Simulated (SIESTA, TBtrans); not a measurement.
**Green-function transport: 4 layers of MgO(001) between V(100) leads (relaxed at zero bias, lead layers held)**

Aim: how much does the transmission of 4 layers of MgO(001) between V(100) leads (relaxed at zero bias, lead layers held) hang on the level of theory, and what does each level cost? The current runs along the third cell vector; the first and last atoms are layers of the leads.

Calculated with SIESTA 5.4.2 and TBtrans 5.4.2; PBE, numerical atomic orbitals (DZP), PseudoDojo norm-conserving files converted to PSML; other levels are named step by step, in the first sound run; inputs show where later runs differ.

## Step 1: The starting structure

The cell holds 24 atoms: 16 V, 4 O and 4 Mg. Its edges and angles: a = 2.990 Å, b = 2.990 Å, c = 33.085 Å, α = 90.0°, β = 90.0°, γ = 90.0°. Regions: left electrode layer, 6 atoms (6 V); scattering region, 12 atoms (4 V, 4 O and 4 Mg); right electrode layer, 6 atoms (6 V). The structure's axis is c.

## Step 2: Relaxing the channel

Contact distances set the coupling to the leads, so they are relaxed before any transport step; the lead layers are held so that they stay copies of the electrode cell.

Contents of RELAX.fdf:

```
SystemLabel RELAX
NumberOfAtoms 24
NumberOfSpecies 3
%block ChemicalSpeciesLabel
  1 23 V
  2 8 O
  3 12 Mg
%endblock ChemicalSpeciesLabel
LatticeConstant 1.0 Ang
%block LatticeVectors
  2.990000 0.000000 0.000000
  0.000000 2.990000 0.000000
  0.000000 0.000000 33.085000
%endblock LatticeVectors
AtomicCoordinatesFormat Ang
%block AtomicCoordinatesAndAtomicSpecies
  0.000000 0.000000 0.747500 1
  1.495000 1.495000 2.242500 1
  0.000000 0.000000 3.737500 1
  1.495000 1.495000 5.232500 1
  0.000000 0.000000 6.727500 1
  1.495000 1.495000 8.222500 1
  0.000000 0.000000 9.717500 1
  1.495000 1.495000 11.212500 1
  1.495000 1.495000 13.362500 2
  0.000000 0.000000 13.362500 3
  0.000000 0.000000 15.482500 2
  1.495000 1.495000 15.482500 3
  1.495000 1.495000 17.602500 2
  0.000000 0.000000 17.602500 3
  0.000000 0.000000 19.722500 2
  1.495000 1.495000 19.722500 3
  0.000000 0.000000 21.872500 1
  1.495000 1.495000 23.367500 1
  0.000000 0.000000 24.862500 1
  1.495000 1.495000 26.357500 1
  0.000000 0.000000 27.852500 1
  1.495000 1.495000 29.347500 1
  0.000000 0.000000 30.842500 1
  1.495000 1.495000 32.337500 1
%endblock AtomicCoordinatesAndAtomicSpecies
XC.Functional GGA
XC.Authors PBE
PAO.BasisSize DZP
PAO.EnergyShift 0.01 Ry
PAO.SplitNorm 0.15
Mesh.Cutoff 200 Ry
ElectronicTemperature 1200 K
Spin non-polarized
MaxSCFIterations 100
SCF.MustConverge false
SCF.DM.Tolerance 0.001
SCF.H.Tolerance 0.01 eV
SCF.Mixer.Method Pulay
SCF.Mixer.Weight 0.1
SCF.Mixer.History 8
WriteMullikenPop 1
%block kgrid.MonkhorstPack
  4 0 0 0.0
  0 4 0 0.0
  0 0 1 0.0
%endblock kgrid.MonkhorstPack
Diag.ParallelOverK true
MD.TypeOfRun Broyden
MD.Steps 14
MD.MaxForceTol 0.1 eV/Ang
MD.MaxDispl 0.15 Ang
Geometry.Must.Converge false
WriteForces true
WriteMDXmol true
%block Geometry.Constraints
  atom [1 -- 6]
  atom [19 -- 24]
%endblock Geometry.Constraints
```

Run with:

```bash
$ OMP_NUM_THREADS=1 mpirun -n 4 siesta RELAX.fdf > relax.out
```

Log:

```text
[set-up: chosen lines alone; mixer, timer, moment and ruler lines and repeats of a warning are left out throughout]
                           *  WELCOME TO SIESTA  *
reinit: Reading from file RELAX.fdf
reinit: System Label: RELAX
Semicore shell(s) with  8 electrons included in the valence for V
Semicore shell(s) with  8 electrons included in the valence for Mg
%block PAO.Basis                 # Define Basis set
# WARNING: This information might be incomplete!
V                     5                    # Species label, number of l-shells
 n=3   0   1                         # n, l, Nzeta
   2.705
   1.000
 n=4   0   2                         # n, l, Nzeta
   7.341      5.463
   1.000      1.000
 n=3   1   1                         # n, l, Nzeta
   3.021
   1.000
 n=4   1   1                         # n, l, Nzeta
   7.341
   1.000
 n=3   2   2                         # n, l, Nzeta
   4.839      3.154
   1.000      1.000
O                     2                    # Species label, number of l-shells
 n=2   0   2                         # n, l, Nzeta
   3.532      2.299
   1.000      1.000
 n=2   1   2 P   1                   # n, l, Nzeta, Polarization, NzetaPol
   4.300      2.782
   1.000      1.000
Mg                    4                    # Species label, number of l-shells
 n=2   0   1                         # n, l, Nzeta
   2.332
   1.000
 n=3   0   2                         # n, l, Nzeta
   7.124      5.248
   1.000      1.000
 n=2   1   1                         # n, l, Nzeta
   2.593
   1.000
 n=3   1   1                         # n, l, Nzeta
   7.124
   1.000
%endblock PAO.Basis
siesta: System type = bulk
initatomlists: Number of atoms, orbitals, and projectors:     24   392   372
redata: Spin configuration                          = none
redata: Mesh Cutoff                                 =   200.0000 Ry
redata: Max. number of SCF Iter                     =      100
Total number of electrons:   272.000000
siesta: k-grid: Number of k-points = 11
  [ 1 -- 6 ]
  [ 19 -- 24 ]
                        Begin Broyden opt. move =      0
Attempting to read DM from file... Failed...
InitMesh: MESH = 30 x 30 x 288 = 259200
InitMesh: Mesh cutoff (required, used) =   200.000   209.423 Ry
[...]
iscf     Eharris(eV)        E_KS(eV)     FreeEng(eV)     dDmax    Ef(eV) dHmax(eV)
   scf:    1   -39576.248848   -40174.914826   -40175.386141  1.298734 -5.062423 99.463368
   scf:    2   139633.840023    17627.628564    17627.213381  9.367781 -3.553711**********
   scf:    3   -44083.611447   -40095.535704   -40096.347137  9.221698 -5.115217 79.506597
   scf:    4   -40258.326855   -40313.017497   -40313.837072  0.584945 -5.213173 80.083630
   scf:    5   -40262.378176   -40360.395228   -40360.953082  0.287612 -5.239414 35.936796
   scf:    6   -40382.536420   -40374.017204   -40374.654594  0.096868 -5.307101 27.781488
   scf:    7   -39149.758162   -40019.092256   -40020.077195  0.599047 -5.681008150.386054
   scf:    8   -40033.449870   -40354.188594   -40354.915764  0.712881 -5.609907 46.855572
   scf:    9   -40091.228983   -40327.129500   -40328.148187  0.400857 -5.667832 63.324371
   scf:   10   -40365.327472   -40391.507129   -40392.368773  0.280808 -5.618254 14.070438
   scf:   11   -40383.574604   -40388.471822   -40389.309548  0.045681 -5.596439 16.644631
   scf:   12   -40390.753419   -40389.739455   -40390.591851  0.020861 -5.593036 16.046115
[... 161 or more further cycles, with the geometry moves between them ...]
   scf:   16   -40394.474899   -40394.475891   -40395.293499  0.001777 -5.654618  0.203063
   scf:   17   -40394.474740   -40394.475680   -40395.293500  0.000791 -5.653327  0.208062
   scf:   18   -40394.475784   -40394.476128   -40395.294088  0.000812 -5.652471  0.091839
   scf:   19   -40394.476079   -40394.476190   -40395.294258  0.000545 -5.651695  0.019191
   scf:   20   -40394.476217   -40394.476215   -40395.294248  0.000202 -5.651287  0.051140
   scf:   21   -40394.476178   -40394.476219   -40395.294263  0.000137 -5.651017  0.018381
   scf:   22   -40394.476247   -40394.476243   -40395.294274  0.000148 -5.650967  0.012576
   scf:   23   -40394.476196   -40394.476226   -40395.294269  0.000104 -5.650850  0.024920
   scf:   24   -40394.476209   -40394.476225   -40395.294274  0.000059 -5.650789  0.017514
   scf:   25   -40394.476129   -40394.476187   -40395.294267  0.000137 -5.650711  0.019498
   scf:   26   -40394.476230   -40394.476219   -40395.294272  0.000148 -5.650767  0.020783
   scf:   27   -40394.476246   -40394.476237   -40395.294278  0.000071 -5.650770  0.009150
SCF Convergence by DM+H criterion
max |DM_out - DM_in|         :     0.0000714007
max |H_out - H_in|      (eV) :     0.0091496192
SCF cycle converged after 27 iterations
[...]
siesta: E_KS(eV) =           -40394.4762
[...]
Max    0.089347    constrained
[...]
outcoor: Relaxed atomic coordinates (Ang):
[...]
siesta: Final energy (eV):
siesta:  Band Struct. =   -9271.997303
siesta:       Kinetic =   18200.935469
siesta:       Hartree =   11543.791376
siesta:         Edftu =       0.000000
siesta:       Eso     =       0.000000
siesta:    Ext. field =       0.000000
siesta:         Exch. =   -5926.858491
siesta:         Corr. =    -385.496538
siesta:     Bulk bias =       0.000000
siesta:   Exch.-corr. =   -6312.355030
siesta:  Ion-electron =  -43887.448710
siesta:       Ion-ion =  -19939.399343
siesta:       Ekinion =       0.000000
siesta: D3 dispersion =       0.000000
siesta:         Total =  -40394.476237
siesta:         Fermi =      -5.650770
siesta: Atomic forces (eV/Ang):
siesta:      1    0.000000   -0.000000   -0.038663
siesta:      2   -0.000000   -0.000000    0.028403
siesta:      3    0.000000    0.000000   -0.065561
siesta:      4   -0.000000   -0.000000    0.061468
siesta:      5    0.000000   -0.000000   -0.067939
siesta:      6   -0.000000   -0.000000    0.322099
siesta:      7    0.000000   -0.000000   -0.041334
siesta:      8    0.000000   -0.000000   -0.041027
siesta:      9   -0.000000    0.000000   -0.007702
siesta:     10    0.000000    0.000000   -0.089347
siesta:     11   -0.000000    0.000000   -0.026385
siesta:     12    0.000000   -0.000001   -0.000617
siesta:     13   -0.000000   -0.000000    0.027751
siesta:     14    0.000000   -0.000000   -0.000585
siesta:     15   -0.000000   -0.000000    0.006425
siesta:     16    0.000000    0.000000    0.089345
siesta:     17   -0.000000    0.000000    0.042395
siesta:     18    0.000000   -0.000000    0.040644
siesta:     19    0.000000   -0.000000   -0.322913
siesta:     20    0.000000    0.000000    0.067058
siesta:     21   -0.000000   -0.000000   -0.061921
siesta:     22    0.000000   -0.000000    0.065779
siesta:     23   -0.000000    0.000000   -0.027489
siesta:     24   -0.000000    0.000000    0.039887
siesta: ----------------------------------------
siesta:    Tot    0.000002   -0.000001   -0.000229
[...]
WARNING: BASIS_ENTHALPY and BASIS_HARRIS_ENTHALPY files are deprecated. They will be removed in future releases.
[...]
Mulliken Atomic Populations:
Atom #   charge [q] valence [e]  Species
     1     0.001476   12.998524  V
     2    -0.002135   13.002135  V
     3     0.000426   12.999574  V
     4     0.000548   12.999452  V
     5    -0.001770   13.001770  V
     6     0.008164   12.991836  V
     7    -0.021756   13.021756  V
     8     0.195437   12.804563  V
     9    -0.833563    6.833563  O
    10     0.672823    9.327177  Mg
    11    -0.915383    6.915383  O
    12     0.895756    9.104244  Mg
    13    -0.915372    6.915372  O
    14     0.895731    9.104269  Mg
    15    -0.833552    6.833552  O
    16     0.672830    9.327170  Mg
    17     0.195506   12.804494  V
    18    -0.021700   13.021700  V
    19     0.008196   12.991804  V
    20    -0.001780   13.001780  V
    21     0.000481   12.999519  V
    22     0.000349   12.999651  V
    23    -0.002177   13.002177  V
    24     0.001465   12.998535  V
--------------------
 Total     0.000000
[...]
Job completed
Job completed
```

Wall time 4.1 min (4 MPI ranks of Arm Neoverse V2, shared host); peak memory 1.1 GiB.

Relaxation path:

```
step  energy less that of the first step (eV)
   1                                   0.0000
   2                                  -0.1252
   3                                  -0.2705
   4                                  -0.2779
   5                                  -0.2940
```

The atoms that moved most (Å):

```
atom     dx     dy      dz  length
  V8  0.000  0.000  -0.093   0.093
 V17  0.000  0.000   0.093   0.093
  V7  0.000  0.000   0.070   0.070
 V18  0.000  0.000  -0.070   0.070
Mg16  0.000  0.000   0.047   0.047
Mg10  0.000  0.000  -0.047   0.047
 O15  0.000  0.000   0.020   0.020
  O9  0.000  0.000  -0.020   0.020
```

Final coordinates:

```xyz
24
Lattice="2.9900 0.0000 0.0000 0.0000 2.9900 0.0000 0.0000 0.0000 33.0850" Properties=species:S:1:pos:R:3 pbc="T T T"
V     0.0000    0.0000    0.7475
V     1.4950    1.4950    2.2425
V     0.0000    0.0000    3.7375
V     1.4950    1.4950    5.2325
V     0.0000    0.0000    6.7275
V     1.4950    1.4950    8.2225
V     0.0000    0.0000    9.7874
V     1.4950    1.4950   11.1199
O     1.4950    1.4950   13.3429
Mg    0.0000    0.0000   13.3154
O     0.0000    0.0000   15.4766
Mg    1.4950    1.4950   15.4893
O     1.4950    1.4950   17.6085
Mg    0.0000    0.0000   17.5957
O     0.0000    0.0000   19.7424
Mg    1.4950    1.4950   19.7697
V     0.0000    0.0000   21.9650
V     1.4950    1.4950   23.2976
V     0.0000    0.0000   24.8625
V     1.4950    1.4950   26.3575
V     0.0000    0.0000   27.8525
V     1.4950    1.4950   29.3475
V     0.0000    0.0000   30.8425
V     1.4950    1.4950   32.3375
```

This step gave:

```
free energy                            : -40395.2943 eV
Fermi energy                           : -5.651 eV
orbitals                               : 392
largest force component on a free atom : 0.08935 eV/Å
geometry steps                         : 6
```

The path lists 5 of the run's 6 geometries; the energy of the last one is missing from the table. From the first geometry to the last the energy changes by -0.303 eV.

## Step 3: Bulk run of the lead

This step: PBE, numerical atomic orbitals (DZP), PseudoDojo norm-conserving files converted to PSML; periodic bulk run (SIESTA 5.4.2).

System of this step: principal layer of the lead. The cell holds 6 atoms: 6 V. Cell: a = 2.990 Å, b = 2.990 Å, c = 8.970 Å, α = 90.0°, β = 90.0°, γ = 90.0°. The structure's axis is c.

First the electrode alone: a periodic run of one principal layer, saved for the self-energies. Its Fermi level is the reference for all that follows.

Contents of ELEC.fdf:

```
SystemLabel ELEC
NumberOfAtoms 6
NumberOfSpecies 3
%block ChemicalSpeciesLabel
  1 23 V
  2 8 O
  3 12 Mg
%endblock ChemicalSpeciesLabel
LatticeConstant 1.0 Ang
%block LatticeVectors
  2.990000 0.000000 0.000000
  0.000000 2.990000 0.000000
  0.000000 0.000000 8.970000
%endblock LatticeVectors
AtomicCoordinatesFormat Ang
%block AtomicCoordinatesAndAtomicSpecies
  0.000000 0.000000 0.747500 1
  1.495000 1.495000 2.242500 1
  0.000000 0.000000 3.737500 1
  1.495000 1.495000 5.232500 1
  0.000000 0.000000 6.727500 1
  1.495000 1.495000 8.222500 1
%endblock AtomicCoordinatesAndAtomicSpecies
XC.Functional GGA
XC.Authors PBE
PAO.BasisSize DZP
PAO.EnergyShift 0.01 Ry
PAO.SplitNorm 0.15
Mesh.Cutoff 300 Ry
ElectronicTemperature 300 K
Spin non-polarized
MaxSCFIterations 200
SCF.MustConverge true
SCF.DM.Tolerance 0.0001
SCF.H.Tolerance 0.001 eV
SCF.Mixer.Method Pulay
SCF.Mixer.Weight 0.05
SCF.Mixer.History 10
WriteMullikenPop 1
%block kgrid.MonkhorstPack
  10 0 0 0.0
  0 10 0 0.0
  0 0 12 0.0
%endblock kgrid.MonkhorstPack
Diag.ParallelOverK true
TS.HS.Save true
TS.DE.Save true
```

Run with:

```bash
$ OMP_NUM_THREADS=1 mpirun -n 4 siesta ELEC.fdf > periodic.lead.out
```

Log:

```text
[set-up: chosen lines alone; mixer, timer, moment and ruler lines and repeats of a warning are left out throughout]
                           *  WELCOME TO SIESTA  *
reinit: Reading from file ELEC.fdf
reinit: System Label: ELEC
Semicore shell(s) with  8 electrons included in the valence for V
Semicore shell(s) with  8 electrons included in the valence for Mg
%block PAO.Basis                 # Define Basis set
# WARNING: This information might be incomplete!
V                     5                    # Species label, number of l-shells
 n=3   0   1                         # n, l, Nzeta
   2.705
   1.000
 n=4   0   2                         # n, l, Nzeta
   7.341      5.463
   1.000      1.000
 n=3   1   1                         # n, l, Nzeta
   3.021
   1.000
 n=4   1   1                         # n, l, Nzeta
   7.341
   1.000
 n=3   2   2                         # n, l, Nzeta
   4.839      3.154
   1.000      1.000
O                     2                    # Species label, number of l-shells
 n=2   0   2                         # n, l, Nzeta
   3.532      2.299
   1.000      1.000
 n=2   1   2 P   1                   # n, l, Nzeta, Polarization, NzetaPol
   4.300      2.782
   1.000      1.000
Mg                    4                    # Species label, number of l-shells
 n=2   0   1                         # n, l, Nzeta
   2.332
   1.000
 n=3   0   2                         # n, l, Nzeta
   7.124      5.248
   1.000      1.000
 n=2   1   1                         # n, l, Nzeta
   2.593
   1.000
 n=3   1   1                         # n, l, Nzeta
   7.124
   1.000
%endblock PAO.Basis
siesta: System type = bulk
initatomlists: Number of atoms, orbitals, and projectors:      6   114   108
redata: Spin configuration                          = none
redata: Mesh Cutoff                                 =   300.0000 Ry
redata: Max. number of SCF Iter                     =      200
Total number of electrons:    78.000000
siesta: k-grid: Number of k-points = 660
Attempting to read DM from file... Failed...
InitMesh: MESH = 32 x 32 x 96 = 98304
InitMesh: Mesh cutoff (required, used) =   300.000   316.563 Ry
[...]
iscf     Eharris(eV)        E_KS(eV)     FreeEng(eV)     dDmax    Ef(eV) dHmax(eV)
   scf:    1   -11959.954222   -12036.269662   -12036.288496  1.303926 -5.269869  7.594590
   scf:    2   -12040.574528   -12038.461755   -12038.480502  0.026254 -5.426381  6.708131
   scf:    3   -12049.135493   -12046.202257   -12046.229291  0.187961 -6.685976  0.128820
   scf:    4   -12046.207005   -12046.207842   -12046.234335  0.006885 -6.641544  0.111483
   scf:    5   -12046.210424   -12046.209485   -12046.236016  0.011800 -6.669120  0.005116
   scf:    6   -12046.209677   -12046.209600   -12046.236062  0.001304 -6.667695  0.010356
   scf:    7   -12046.209608   -12046.209605   -12046.236071  0.000466 -6.670998  0.002498
   scf:    8   -12046.209602   -12046.209603   -12046.236072  0.000039 -6.671396  0.001246
   scf:    9   -12046.209603   -12046.209603   -12046.236072  0.000005 -6.671455  0.001036
mix: Pulay -- inversion failed, > SVD [rank/size] 4 / 8
   scf:   10   -12046.209603   -12046.209603   -12046.236072  0.000049 -6.671114  0.001761
   scf:   11   -12046.209603   -12046.209603   -12046.236072  0.000008 -6.671075  0.001820
   scf:   12   -12046.209600   -12046.209601   -12046.236072  0.000051 -6.671513  0.000526
SCF Convergence by DM+H criterion
max |DM_out - DM_in|         :     0.0000507764
max |H_out - H_in|      (eV) :     0.0005260529
SCF cycle converged after 12 iterations
[...]
siesta: E_KS(eV) =           -12046.2096
[...]
Max    0.000000    constrained
[...]
siesta: Final energy (eV):
siesta:  Band Struct. =   -2677.860837
siesta:       Kinetic =    4985.191040
siesta:       Hartree =    2337.886628
siesta:         Edftu =       0.000000
siesta:       Eso     =       0.000000
siesta:    Ext. field =       0.000000
siesta:         Exch. =   -1753.594513
siesta:         Corr. =    -116.062084
siesta:     Bulk bias =       0.000000
siesta:   Exch.-corr. =   -1869.656597
siesta:  Ion-electron =  -10451.710813
siesta:       Ion-ion =   -7047.919859
siesta:       Ekinion =       0.000000
siesta: D3 dispersion =       0.000000
siesta:         Total =  -12046.209601
siesta:         Fermi =      -6.671513
[...]
WARNING: BASIS_ENTHALPY and BASIS_HARRIS_ENTHALPY files are deprecated. They will be removed in future releases.
[...]
Mulliken Atomic Populations:
Atom #   charge [q] valence [e]  Species
     1    -0.000000   13.000000  V
     2     0.000000   13.000000  V
     3     0.000000   13.000000  V
     4    -0.000000   13.000000  V
     5    -0.000000   13.000000  V
     6     0.000000   13.000000  V
--------------------
 Total    -0.000000
[...]
Job completed
Job completed
```

Wall time 26 s (4 MPI ranks); peak memory 0.78 GiB.

This step gave:

```
free energy                                    : -12046.2361 eV
Fermi energy                                   : -6.672 eV
orbitals                                       : 114
largest coupling past the next principal layer : 0 eV
```

SIESTA lists orbital radii in bohr. The longest on the lead's atoms, 7.34 bohr, is 3.88 Å, so two such orbitals overlap up to 7.77 Å; the nearest atoms of layers two apart are 10.68 Å apart. The projectors of the pseudopotentials let the Hamiltonian reach a little farther than the overlap.

A principal layer may touch only the next one. The stored Hamiltonian has no element past the next layer.

(Part 1 of 3 ends here.)

[Logs are printed without paths, hosts, clocks, repeated set-up lines and the standing remarks that a program may print on its own settings, such as how far it seeks lower states.]

[Hosts, paths, dates, database ids (printed as entryN), source tags and the programs' standing remarks are cut or masked in the printed files.]

[The hand estimate by Mott's formula is printed only where it lies within 25 % of the full integral.]
